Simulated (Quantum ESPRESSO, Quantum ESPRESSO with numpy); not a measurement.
# Band extrema and thermoelectric coefficients of CeO2 (invented, started as CdI2), part 7 of 7

Wanted: the gap, valleys, effective masses and constant-relaxation-time transport of CeO2 (invented, started as CdI2).

Quantum ESPRESSO 7.5; DFT PBE, scalar-relativistic, plane waves, SSSP efficiency pseudopotentials.

So far. Step 6 (Bands along a path): On this path the gap is indirect, 2.30 eV, with the valence top between H and A and the conduction bottom at A. The least direct gap is 2.45 eV. Step 9 (Curvature at the band edges): The refined gap is 2.297 eV, within a few meV of the value on the ground-state mesh. Spin–orbit coupling is left out, and with these heavy atoms it can move the edges and change the masses.

### 10. Transport from the interpolated bands (continued)

Rigid bands, constant relaxation time; rows that the mesh does not resolve are left out; y agrees with x. Transport, by row, the first 40 of 48 rows:

| T (K) | doping (cm^-3, + holes) | mu - E_VBM (eV) | S x (uV/K) | S z (uV/K) | sigma/tau x (1/(Ω m s)) | sigma/tau z (1/(Ω m s)) | kappa_e/tau x (W/(m K s)) | kappa_e/tau z (W/(m K s)) | S² sigma/tau x (W/(m K² s)) | S² sigma/tau z (W/(m K² s)) | R_H, B along z (cm³/C) | Lorenz number (1e-8 V²/K²) | conductivity mass (m_e) | minority/majority carriers | mean S with tau ~ 1/DOS (uV/K) |
| --- | --- | --- | --- | --- | --- | --- | --- | --- | --- | --- | --- | --- | --- | --- | --- |
| 300 | -1.00e21 | 2.297 | -223.2 | -147.9 | 2.22e18 | 3.44e17 | 9.77e12 | 7.73e11 | 1.11e11 | 7.53e9 | -0.0067 | 1.42 | 17.7 | 5.90e-39 | -176 |
| 300 | -3.00e20 | 2.262 | -324.1 | -251 | 6.87e17 | 1.22e17 | 2.94e12 | 2.46e11 | 7.22e10 | 7.67e9 | -0.0222 | 1.36 | 16.9 | 7.80e-38 | -274.4 |
| 300 | -1.00e20 | 2.232 | -417.9 | -345.6 | 2.31e17 | 4.26e16 | 9.80e11 | 8.32e10 | 4.04e10 | 5.09e9 | -0.0664 | 1.35 | 16.7 | 7.30e-37 | -367.3 |
| 300 | -3.00e19 | 2.2 | -521.4 | -449.3 | 6.96e16 | 1.30e16 | 2.94e11 | 2.51e10 | 1.89e10 | 2.62e9 | -0.221 | 1.34 | 16.7 | 8.30e-36 | -470.4 |
| 300 | -1.00e19 | 2.172 | -616 | -544 | 2.32e16 | 4.35e15 | 9.80e10 | 8.38e9 | 8.81e9 | 1.29e9 | -0.663 | 1.34 | 16.6 | 7.50e-35 | -564.9 |
| 300 | -3.00e18 | 2.141 | -719.7 | -647.7 | 6.96e15 | 1.31e15 | 2.94e10 | 2.52e9 | 3.61e9 | 5.49e8 | -2.21 | 1.34 | 16.6 | 8.30e-34 | -668.6 |
| 300 | -1.00e18 | 2.112 | -814.3 | -742.4 | 2.32e15 | 4.36e14 | 9.80e9 | 8.39e8 | 1.54e9 | 2.40e8 | -6.63 | 1.34 | 16.6 | 7.50e-33 | -763.2 |
| 300 | -1.00e17 | 2.053 | -1013 | -940.8 | 2.32e14 | 4.36e13 | 9.80e8 | 83900000 | 2.38e8 | 38600000 | -66.3 | 1.34 | 16.6 | 7.50e-31 | -961.7 |
| 300 | 1.00e17 | 0.2595 | 1058 | 1022 | 1.06e15 | 1.84e14 | 4.23e9 | 4.81e8 | 1.19e9 | 1.92e8 | 15.4 | 1.29 | 3.66 | 7.50e-31 | 1032 |
| 300 | 1.00e18 | 0.2 | 859.9 | 823.4 | 1.06e16 | 1.84e15 | 4.23e10 | 4.81e9 | 7.86e9 | 1.25e9 | 1.54 | 1.29 | 3.66 | 7.50e-33 | 834 |
| 300 | 3.00e18 | 0.1716 | 765.3 | 728.8 | 3.19e16 | 5.53e15 | 1.27e11 | 1.44e10 | 1.87e10 | 2.94e9 | 0.515 | 1.29 | 3.66 | 8.40e-34 | 739.3 |
| 300 | 1.00e19 | 0.1404 | 661.5 | 625 | 1.06e17 | 1.84e16 | 4.23e11 | 4.81e10 | 4.65e10 | 7.19e9 | 0.154 | 1.29 | 3.66 | 7.50e-35 | 635.6 |
| 300 | 3.00e19 | 0.112 | 566.9 | 530.3 | 3.19e17 | 5.52e16 | 1.27e12 | 1.44e11 | 1.02e11 | 1.55e10 | 0.0514 | 1.29 | 3.66 | 8.30e-36 | 541.1 |
| 300 | 1.00e20 | 0.0805 | 463.2 | 426.5 | 1.06e18 | 1.83e17 | 4.23e12 | 4.80e11 | 2.28e11 | 3.33e10 | 0.0154 | 1.29 | 3.66 | 7.40e-37 | 437.7 |
| 300 | 3.00e20 | 0.0513 | 368.7 | 331.7 | 3.18e18 | 5.44e17 | 1.27e13 | 1.44e12 | 4.32e11 | 5.98e10 | 0.00511 | 1.3 | 3.67 | 8.00e-38 | 344.1 |
| 300 | 1.00e21 | 0.0173 | 265.7 | 227.4 | 1.05e19 | 1.74e18 | 4.26e13 | 4.75e12 | 7.42e11 | 9.01e10 | 0.0015 | 1.32 | 3.71 | 6.40e-39 | 243.8 |
| 600 | -1.00e21 | 2.218 | -327.3 | -234.3 | 1.34e18 | 1.23e17 | 1.40e13 | 4.64e11 | 1.44e11 | 6.74e9 | -0.00891 | 1.69 | 30.1 | 1.40e-18 | -261.8 |
| 600 | -3.00e20 | 2.154 | -428.7 | -337.2 | 4.13e17 | 3.98e16 | 4.22e12 | 1.42e11 | 7.59e10 | 4.53e9 | -0.0294 | 1.65 | 29.3 | 1.60e-17 | -364 |
| 600 | -1.00e20 | 2.096 | -522.8 | -431.7 | 1.39e17 | 1.36e16 | 1.41e12 | 4.74e10 | 3.79e10 | 2.53e9 | -0.0881 | 1.64 | 29.1 | 1.40e-16 | -458.2 |
| 600 | -3.00e19 | 2.034 | -626.3 | -535.4 | 4.17e16 | 4.11e15 | 4.23e11 | 1.43e10 | 1.64e10 | 1.18e9 | -0.293 | 1.64 | 29 | 1.60e-15 | -561.8 |
| 600 | -1.00e19 | 1.977 | -720.9 | -630 | 1.39e16 | 1.37e15 | 1.41e11 | 4.76e9 | 7.23e9 | 5.45e8 | -0.88 | 1.64 | 29 | 1.40e-14 | -656.5 |
| 600 | -3.00e18 | 1.915 | -824.6 | -733.8 | 4.18e15 | 4.12e14 | 4.23e10 | 1.43e9 | 2.84e9 | 2.22e8 | -2.93 | 1.64 | 28.9 | 1.60e-13 | -760.2 |
| 600 | -1.00e18 | 1.858 | -919.3 | -828.5 | 1.39e15 | 1.38e14 | 1.41e10 | 4.76e8 | 1.18e9 | 94300000 | -8.8 | 1.64 | 28.9 | 1.40e-12 | -854.9 |
| 600 | -1.00e17 | 1.739 | -1118 | -1027 | 1.39e14 | 1.38e13 | 1.41e9 | 47600000 | 1.74e8 | 14500000 | -88 | 1.64 | 28.9 | 1.40e-10 | - |
| 600 | 1.00e17 | 0.5667 | 1106 | 1071 | 8.85e14 | 1.13e14 | 5.33e9 | 6.23e8 | 1.08e9 | 1.29e8 | 13 | 0.998 | 4.49 | 1.40e-10 | - |
| 600 | 1.00e18 | 0.4476 | 907.8 | 872.5 | 8.85e15 | 1.13e15 | 5.33e10 | 6.23e9 | 7.29e9 | 8.57e8 | 1.3 | 0.998 | 4.49 | 1.40e-12 | 896.6 |
| 600 | 3.00e18 | 0.3908 | 813.1 | 777.8 | 2.66e16 | 3.38e15 | 1.60e11 | 1.87e10 | 1.76e10 | 2.04e9 | 0.434 | 0.998 | 4.49 | 1.60e-13 | 801.9 |
| 600 | 1.00e19 | 0.3285 | 709.4 | 674 | 8.85e16 | 1.13e16 | 5.33e11 | 6.23e10 | 4.45e10 | 5.12e9 | 0.13 | 0.998 | 4.49 | 1.40e-14 | 698.2 |
| 600 | 3.00e19 | 0.2717 | 614.7 | 579.4 | 2.65e17 | 3.38e16 | 1.60e12 | 1.87e11 | 1.00e11 | 1.13e10 | 0.0433 | 0.999 | 4.49 | 1.60e-15 | 603.5 |
| 600 | 1.00e20 | 0.2092 | 510.9 | 475.6 | 8.84e17 | 1.12e17 | 5.33e12 | 6.24e11 | 2.31e11 | 2.54e10 | 0.013 | 1 | 4.5 | 1.40e-16 | 499.8 |
| 600 | 3.00e20 | 0.1516 | 416.1 | 380.8 | 2.64e18 | 3.34e17 | 1.60e13 | 1.88e12 | 4.58e11 | 4.84e10 | 0.00431 | 1.01 | 4.51 | 1.60e-17 | 405.2 |
| 600 | 1.00e21 | 0.0869 | 312 | 276.7 | 8.72e18 | 1.08e18 | 5.36e13 | 6.32e12 | 8.49e11 | 8.25e10 | 0.00127 | 1.02 | 4.56 | 1.30e-18 | 301.7 |
| 900 | -1.00e21 | 2.113 | -401 | -296.7 | 9.91e17 | 5.91e16 | 1.57e13 | 3.90e11 | 1.59e11 | 5.20e9 | -0.0104 | 1.73 | 41.4 | 1.40e-11 | -345.4 |
| 900 | -3.00e20 | 2.018 | -503.4 | -399.7 | 3.01e17 | 1.85e16 | 4.73e12 | 1.18e11 | 7.62e10 | 2.96e9 | -0.0345 | 1.72 | 40.9 | 1.60e-10 | -447.2 |
| 900 | -1.00e20 | 1.933 | -597.7 | -494.1 | 1.01e17 | 6.24e15 | 1.58e12 | 3.93e10 | 3.59e10 | 1.52e9 | -0.104 | 1.71 | 40.8 | 1.40e-9 | -541.4 |
| 900 | -3.00e19 | 1.839 | -701.3 | -597.8 | 3.02e16 | 1.88e15 | 4.74e11 | 1.18e10 | 1.49e10 | 6.72e8 | -0.345 | 1.71 | 40.7 | 1.60e-8 | -644.9 |
| 900 | -1.00e19 | 1.754 | -795.9 | -692.5 | 1.01e16 | 6.28e14 | 1.58e11 | 3.94e9 | 6.38e9 | 3.01e8 | -1.03 | 1.71 | 40.7 | 1.40e-7 | -739.5 |
| 900 | -3.00e18 | 1.661 | -899.6 | -796.1 | 3.02e15 | 1.88e14 | 4.77e10 | 1.21e9 | 2.45e9 | 1.19e8 | -3.45 | 1.72 | 40.7 | 1.60e-6 | -843.2 |
| 900 | -1.00e18 | 1.575 | -994 | -890.3 | 1.01e15 | 6.28e13 | 1.66e10 | 4.75e8 | 9.96e8 | 49800000 | -10.3 | 1.8 | 40.7 | 1.40e-5 | -937.6 |
| 900 | -1.00e17 | 1.397 | -1163 | -1038 | 1.02e14 | 6.41e12 | 9.43e9 | 8.36e8 | 1.38e8 | 6910000 | -100 | 10.4 | 40.2 | 0.0014 | - |

Mean of the diagonal. Table of Seebeck coefficient by p-type doping:

| p-type doping (cm^-3) | 300 K (μV/K) | 600 K (μV/K) | 900 K (μV/K) |
| --- | --- | --- | --- |
| 1.0e17 | 1046 | 1094 | 1127 |
| 1.0e18 | 848 | 896 | 929 |
| 3.0e18 | 753 | 801 | 834 |
| 1.0e19 | 649 | 698 | 730 |
| 3.0e19 | 555 | 603 | 636 |
| 1.0e20 | 451 | 499 | 532 |
| 3.0e20 | 356 | 404 | 437 |
| 1.0e21 | 253 | 300 | 334 |

The density of states has structure finer than the step of the table below, so its rows give means over 0.2 eV, whole bins alone (the curve runs from -1.5 to 3.78 eV). Peaks (eV: height): -0.30: 12.0, 2.46: 39.4, 2.50: 44.2, 2.54: 34.0, 2.74: 24.5, 3.22: 10.9, 3.40: 38.3.

Density of states against energy, zero at the valence-band maximum; means over each step:

energy (eV), density of states (states/eV/cell) and a bar:
```
     -1.4        2.3 ###
     -1.2        2.0 ###
     -1.0        2.2 ###
     -0.8        4.8 #######
     -0.6        6.2 ########
     -0.4        8.7 ############
     -0.2        9.6 #############
      0.0        3.8 #####
      0.2        0.0 
      0.4        0.0 
      0.6        0.0 
      0.8        0.0 
      1.0        0.0 
      1.2        0.0 
      1.4        0.0 
      1.6        0.0 
      1.8        0.0 
      2.0        0.0 
      2.2        0.0 
      2.4       14.8 ####################
      2.6       22.1 ##############################
      2.8       10.5 ##############
      3.0        4.7 ######
      3.2        6.2 ########
      3.4       11.6 ################
      3.6        0.0
```

Settings: bands on 18×18×10 points, 1869 star functions (5 a point), sums on 96×96×55; no shift of the gap.

The thermal density-of-states mass of electrons, 14 mₑ, differs from 12 mₑ from the curvature and the valley count: higher valleys or non-parabolic bands add states within kT.

### 11. Outcome

- gap: 2.297 eV, indirect
- valence-band maximum: k = (0.22, 0.22, -0.5)
- conduction-band minimum: A
- electron masses (mₑ): 9.48, 9.51, 18.1
- hole masses (mₑ): 1.33, 9.74, 22.5
- hole valleys: 6
- Seebeck coefficient at 300 K, n-type 1e19 cm⁻³ (x, y, z): -616, -616, -544 µV/K
- Seebeck coefficient at 300 K, p-type 1e19 cm⁻³ (x, y, z): 662, 662, 625 µV/K

In words: CeO2 (invented, started as CdI2) has an indirect gap of 2.30 eV at this level, from k = (0.22, 0.22, -0.5) to A, with conductivity masses of 11 mₑ (from the curvature) for electrons and 3.3 mₑ for holes. The thermal electron mass at 300 K is 17 mₑ, far from the curvature value, so the band is not a simple parabola over kT or further valleys take part. The conduction valley is anisotropic: its heaviest mass is 1.9 times its lightest. A second conduction valley lies only 0.138 eV higher and fills at high doping or temperature. At 1e20 cm⁻³ and 300 K the power factor over τ is larger for holes, by a factor of 5.7; equal relaxation times are assumed, which favours heavy bands. Between 1e17 and 1e18 cm⁻³ the Seebeck coefficient of holes falls by 199 µV/K, the (k/e) ln 10 = 198 µV/K a decade of a non-degenerate gas. At 300 K and 1e18 cm⁻³ the holes give a Lorenz number of 1.29e-8 V²/K², against 1.86e-8 for one parabolic band: bands that are flat along one direction or narrow against kT pull it down (1.49e-8 in two dimensions). At 300 K and 1e18 cm⁻³ the electrons give a Lorenz number of 1.34e-8 V²/K², against 1.86e-8 for one parabolic band: bands that are flat along one direction or narrow against kT pull it down (1.49e-8 in two dimensions). Semilocal functionals usually give gaps that are too small, and light masses that are too light along with them. Spin–orbit coupling is left out, which can shift and split bands of the heavier elements. The run has no spin, although the cell holds d or f elements that can carry moments. The structure was built on a prototype and is not known to exist; its stability against other structures was not tested. A valley off the symmetry points is so flat that its masses mean little at room temperature.

Wall times in the study that this comes from, which may hold more runs than are used here (Quantum ESPRESSO's pw.x, PBE, CeO2, 3 atoms, cutoff 60 Ry), all on 4 MPI ranks of Arm Neoverse V2, shared host:

| run | k-mesh | dense mesh | runs | wall time |
| --- | --- | --- | --- | --- |
| SCF | 6×6×4 | – | 1 | 29 s |
| cell relaxation | 9×9×4 | – | 1 | 13 min |
| SCF | 9×9×4 | – | 1 | 77 s |
| states at fixed density | 18×18×10 | 18×18×10 | 1 | 68 s |
| bands at fixed density | – | – | 4 | 5.5 to 32 s each |

Each time is that of one step. Some steps read the files of earlier runs, which need not all be listed here.

[Launcher and loader lines and one remark on files are left out of these logs.]

[Logs are printed without paths, hosts, clocks, repeated set-up lines and the standing remarks that a program may print on its own settings, such as how far it seeks lower states.]

[Hosts, paths, dates, database ids (printed as entryN), source tags and the programs' standing remarks are cut or masked in the printed files.]
